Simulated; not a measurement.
## Twisted Ti2CO2 MXene bilayer, 38.21° (70 atoms): support functions against a reference

The cell holds 70 atoms: 14 C, 28 Ti and 28 O. Cell: a = 8.017 Å, b = 8.017 Å, c = 27.780 Å, α = 90.0°, β = 90.0°, γ = 120.0°. It derives from Ti2CO2 (Ti2CO2 MXene). Ti2CO2 MXene (a = 3.03 A) under Ti2CO2 MXene (a = 3.03 A), bilayer, commensurate cell of 7 unit cells a layer, twist 38.21 deg; facing atoms 2.9 A apart; 16 A of vacuum; flat layers, displaced by a Gaussian of 0.01 A. Regions: layer 1, 35 atoms (7 C, 14 Ti and 14 O); layer 2, 35 atoms (7 C, 14 Ti and 14 O). Vacuum lies along c.

| Quantity | Value |
| --- | --- |
| method | Kohn-Sham DFT, PBE+D4, PAW (set soft_2), plane waves (and 2 further levels or steps) |
| program | unnamed code |
| settings of one run | cutoff 420 eV, 3×3×1 k-mesh, Fermi-Dirac occupations, smearing width 0.025 eV, threads 4, repeats 1×1×1, PAW set soft 2 |
| cost | 6 runs, 26 min in all on 4 threads of Arm Neoverse V2, shared host (the runs of this entry) |
| notes | This run has no spin polarisation, although Ti can carry a moment. The program’s warnings: slots ram shed and xc potential rough in thin density. Between filled and empty levels lie 0.376 eV (on the run’s k-points); a semilocal functional tends to put such gaps too low. The geometry was built by rule, was displaced at random and isn’t relaxed at this level: its force components are 0.20 eV/Å r.m.s. Beside vacuum, support functions can miss their usual error bounds without a warning. The main run has no spin polarisation, so moments on Ti can’t form in it, and no Hubbard term. |
| free energy per atom | -1278.2676 eV/atom |
| r.m.s. force component | 0.2007 eV/Å |
| spacing of highest filled and lowest empty level | 0.3757 eV |
| potential in mid-vacuum, over the Fermi level | 5.568 eV |
| wall time of the 5 DFT runs | 26 min |

Against plane waves at 420 eV, the forces differ by 0.89 meV/Å (0.44 %) with support functions medium, and by 0.77 meV/Å in the closest run (support functions medium, radius 3.75 Å). Differences between support functions and plane waves include what basis error the plane-wave run still has.

[Hosts, paths, dates, database ids (printed as entryN), source tags and the programs' standing remarks are cut or masked in the printed files.]
